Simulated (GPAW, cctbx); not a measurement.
## How far are the atoms of MnSb from free atoms?

Question: by how much does bonding change the X-ray structure factors of MnSb, how firmly does DFT give the change, and what does a routine refinement make of it?

The structure was built from the NiAs structure type, with a starting volume within about 10 % of a database entry's, and then relaxed; it need not be the stable form. All numbers below are calculated.

**1. Relax the structure**

The density hangs on the geometry, so cell and atoms are relaxed first, with the symmetry held. The cutoff is set higher than for the density because stress converges slowly with plane waves.

Settings: GPAW 26.7.0, PBE, 570 eV, 6×6×3 k-points (along the axes of the calculation cell), Fermi–Dirac width 0.1 eV, spin-polarised, BFGS to 0.03 eV/Å.

```text
cell
1.0
     3.901906543    0.000000000    0.000000000
    -1.950953272    3.379150190    0.000000000
     0.000000000    0.000000000    5.892208648
Mn Sb
2 2
Direct
0.000000000 0.000000000 0.000000000
0.000000000 0.000000000 0.500000000
0.333333333 0.666666667 0.250000000
0.666666667 0.333333333 0.750000000
```

```console
$ OMP_NUM_THREADS=1 mpirun -n 4 gpaw python run.py > gpaw.log
```

```text
BFGS:    0      -28.179466        0.431241
BFGS:    1      -28.186596        0.415683
BFGS:    2      -28.292963        0.310109
BFGS:    3      -28.296837        0.265163
BFGS:    4      -28.298570        0.246813
BFGS:    5      -28.309507        0.024354
cell  4.0691 4.0691 5.5243  90.00 90.00 120.00
volume 79.216 A^3, largest force 0.000 eV/A, largest stress 0.20 GPa
```

After 5 steps the volume has changed by +2.0 % and the energy by -0.130 eV; the largest stress left is 0.20 GPa. It took 3.8 min on 4 cores of Arm Neoverse N1 (shared host), peak memory 1 GiB.

Relaxed structure: P6_3/mmc (no. 194), a = 4.0691 Å, b = 4.0691 Å, c = 5.5243 Å, α = 90.00°, β = 90.00°, γ = 120.00°.

| atom | mult. | x | y | z |
| --- | --- | --- | --- | --- |
| Sb1 | 2 | 1/3 | 2/3 | 1/4 |
| Mn1 | 2 | 0 | 0 | 0 |

**2. Density and charge transfer**

X-rays see the whole electron density, so the PAW density is rebuilt with its core regions. Subtracting spherical free atoms from the same code cancels the cores and leaves the deformation density Δρ, the part due to bonding.

Settings: PBE, 450 eV, 7×7×4 k-points (along the axes of the calculation cell), Fermi–Dirac width 0.1 eV, spin-polarised; primitive cell of 4 atoms.

```console
$ OMP_NUM_THREADS=1 mpirun -n 4 gpaw python run.py > gpaw.log
```

```text
|iter:   1|       0s |  -28.729243 | +0.45 |       |  +8.0129|
|iter:   2|       3s |  -28.365034 | -1.41 | -1.10 |  +7.9150|
|iter:   3|       6s |  -28.065488 | -1.96 | -1.20 |  +7.5485|
...
|iter:  11|      29s |  -28.182665c| -6.35 | -3.83 |  +6.1288|
|iter:  12|      32s |  -28.182640c| -6.89 | -4.30c|  +6.1285|
|iter:  13|      34s |  -28.182636c| -7.71c| -4.92c|  +6.1283|
```

```text
grid (40, 40, 56)  electrons 152.000  moved by bonding 0.702 e
deformation density beyond 0.5 A of the nuclei: max 0.245, min -0.045 e/A^3
atom        x       y       z   Voronoi charge  moment
Sb1    0.3333  0.6667  0.2500      0.129      -0.11
Sb2    0.6667  0.3333  0.7500      0.129      -0.11
Mn3    0.0000  0.0000  0.0000     -0.129       3.03
Mn4    0.0000  0.0000  0.5000     -0.129       3.03
mean inner potential of superposed free atoms 21.921 V
total magnetic moment 6.128 muB
```

Deformation density in a plane through the shortest contact of the Sb atom at the origin, in 0.01 e/Å³ (clipped at ±99); x from -1.6 to 4.3 Å, y from 2.4 down to -2.4 Å:

```text
 -2  -2  -2  -1  -2  -4   3   .   .   2  -3  -2  -1  -2  -2  -2
 -2  -2  -2  -1  -1  -2   4   .   .   3  -1   0  -1  -2  -2  -2
 -2  -1  -1  -1   0   2   1   1   4   3   2   1   0  -1  -2  -1
 -1  -1  -1  -2   0   3   5   4   3   4   3   1  -1  -2  -1  -1
  0   0  -2  -4  -3   0   4   5   4   3   3   0  -4  -2   0   0
  1   0  -3  -3   .  -2  -1   5   4   1  19   .   6  -1   2   2
 -1  -2  -3   .   .   .  -2   4   4   1   .   .   .   0   4   4
 -2  -3  -4  -3   .  -3  -2   2   2  -1   6   .  16   1   4   4
 -2  -3  -3  -3  -3  -4  -2   0   0  -2  -4   1   3   3   4   5
 -2  -2  -1  -1  -1  -2  -1  -1  -1  -2  -1   1   3   4   3   4
 -2  -1   0   1   0  -1  -1  -1  -2  -1   0   1   2   3   4   1
 -1  -1   0   1   0  -1  -2  -2  -2  -2  -1   0  -1   5   .   .
 -1  -2  -1  -1  -1  -2  -2  -2  -2  -2  -1  -2  -3   3   .   .
```

Atoms in or within 0.15 Å of the plane: Sb (0.0, 0.0), Mn (2.7, 0.0), Mn (4.1, -2.4), Mn (1.3, 2.4) Å. Dots mark points within about 0.45 Å of a nucleus; large values next to them are atomic features.

Mn gains most (-0.13 e) and Sb loses most (+0.13 e), which isn't the order of electronegativity: valence and coordination count too, and Voronoi cells cut space at the midplane whatever the atoms' sizes. Such charges fall far short of formal ones, since overlapping free atoms already put density on their neighbours. Along the shortest contact from the Sb atom at the map's origin, Sb–Mn at 2.73 Å, Δρ is +0.05 e/Å³ at the midpoint: little piles up between the atoms. At the midpoints of other shortest contacts it is +0.04 (Mn–Mn, 2.76 Å) e/Å³. Point values carry grid noise of about 0.01 e/Å³. The cell's moment is 6.13 μB; the largest inside an atomic sphere is 3.03 μB. The run needed 13 iterations, 46 s.

**3. Structure factors**

The Fourier components of Δρ, added to those of the free atoms, give the static X-ray structure factors; the Mott–Bethe relation turns them into the Fourier components V of the potential that fast electrons feel.

```text
static structure factors of the conventional cell: F in electrons, V (Mott-Bethe) in volts
   h  k  l      d  |F| table  |F| free   |F| DFT   change   |V| free  |V| DFT  change %
   1  0  0  3.5239     2.469     2.502     2.094   -0.407     1.079    0.786    -27.1
   1  0  1  2.9709    74.300    74.330    74.370    0.040     7.153    7.132     -0.3
   0  0  2  2.7622    44.883    45.038    44.962   -0.076     3.074    3.107      1.1
   1  0  2  2.1739    75.247    75.058    74.919   -0.139     7.094    7.132      0.5
   1  1  0  2.0346   111.668   111.478   111.402   -0.076     9.706    9.724      0.2
   2  0  0  1.7620     3.698     3.845     3.848    0.003     0.511    0.512      0.1
   2  0  1  1.6787    61.613    61.591    61.395   -0.196     4.360    4.392      0.7
   1  1  2  1.6381    39.112    39.211    39.187   -0.024     1.986    1.989      0.2
   1  0  3  1.6320    60.869    60.844    60.809   -0.035     4.237    4.242      0.1
   2  0  2  1.4855    63.110    63.004    63.128    0.124     4.851    4.836     -0.3
   0  0  4  1.3811    92.954    92.855    92.862    0.007     6.528    6.527     -0.0
   2  1  0  1.3319     4.522     4.546     4.446   -0.100     0.364    0.354     -2.8
   2  1  1  1.2948    54.320    54.288    54.349    0.061     3.303    3.297     -0.2
   1  0  4  1.2859     4.615     4.629     4.629    0.000     0.347    0.347      0.0
```

The largest X-ray change is -0.41 e on 100, 16.3 % of |F|. For electrons V goes as (Z − F)/g², so a change of F counts against Z − F, which is small at low angle and wherever the atoms' terms cancel: |V| of 100 moves by -27.1 % (1.08 to 0.79 V) against -16.3 % in |F|. The last three rows change by 0.10 e or less, against 0.41 e at the top: the effect is concentrated at low angle. The tabulated Hartree–Fock atoms differ from the free DFT atoms by up to 0.19 e, so the choice of reference atom matters too.

**4. How cheap can the run be?**

Cutoff and k-mesh: one is changed at a time, to find what the result needs.

```csv
run,ΔF 100 (e),ΔF 201 (e),ΔF 102 (e),q(Mn) (e),moved (e),time
450 eV 7×7×4,-0.407,-0.196,-0.139,-0.129,0.702,46 s
250 eV 7×7×4,-0.407,-0.172,-0.138,-0.128,0.774,27 s
350 eV 7×7×4,-0.407,-0.193,-0.140,-0.129,0.710,45 s
750 eV 7×7×4,-0.407,-0.196,-0.139,-0.129,0.699,2.2 min
450 eV 2×2×2,-0.444,-0.159,-0.121,-0.161,0.690,23 s
450 eV 4×4×2,-0.426,-0.186,-0.128,-0.142,0.704,25 s
```

Within 0.01 e of the base on all three: 350 eV 7×7×4 and 750 eV 7×7×4. The largest error, 0.037 e, comes with 450 eV 2×2×2. The moved charge is off by up to 10 % among these runs. Times are from shared hosts.

**5. Refining ordinary atoms against data with bonding**

Routine crystallography fits spherical atoms. To see the bias, intensities are simulated from tabulated atoms plus the DFT change ΔF, so that bonding alone can misfit (3342 reflections of the full sphere, merged to the counts below, to 0.45 Å, 0.5 % proportional noise plus counting noise, assumed isotropic U as listed, Δρ smeared by the mean U) and refined with cctbx over different ranges.

```
                    range  data      R1  GooF  U Sb1 (true 0.0053)  U Mn1 (true 0.0069)  largest shift (Å)  Δρ max, min (e/Å³)
                 all data   200  0.0025  1.08               0.0053               0.0069             0.0000         0.27, -0.15
 low resolution, d > 0.84    38  0.0022  1.31               0.0053               0.0069             0.0000         0.11, -0.08
     high order, d < 0.75   148  0.0027  1.02               0.0053               0.0069             0.0000         0.23, -0.13
occupancies free, d > 0.7    60  0.0021  1.14               0.0053               0.0071             0.0000         0.14, -0.09
```

With all data GooF is 1.08, diluted by the many high-angle data; the misfit shows at low resolution; the top residual peak lies 0.41 Å from Mn and 2.35 Å from Mn. No U is off by more than 3 s.u. at low resolution. Symmetry fixes every coordinate, so the shifts are zero by construction. With Sb1 held at 1 and the scale free, the other occupancies refine to Mn1 1.004(0.001), on sites that are all full: they absorb part of the misfit, and only ratios to the fixed site mean anything.

**6. Answer**

Bonding moves 0.70 e in the primitive cell of MnSb and changes the structure factors of the conventional cell in the table above by at most 0.41 e (100, 16.3 %). The shortest bond, Sb–Mn, has Δρ = +0.05 e/Å³ at its midpoint. Within 0.01 e of the base on all three: 350 eV 7×7×4 and 750 eV 7×7×4. The largest error, 0.037 e, comes with 450 eV 2×2×2. The moved charge is off by up to 10 % among these runs. With all data GooF is 1.08, diluted by the many high-angle data. Limits: static density, frozen cores, no spin–orbit coupling; a ferromagnetic start is the only order tried, and the real ground state may be antiferromagnetic or insulating.

[Outputs are excerpts: Python notices, other lines and further rows are left out; steps that failed or that the build refused (PBEsol, TPSS) are not shown.]

[Logs are printed without paths, hosts, clocks, repeated set-up lines and the standing remarks that a program may print on its own settings, such as how far it seeks lower states.]
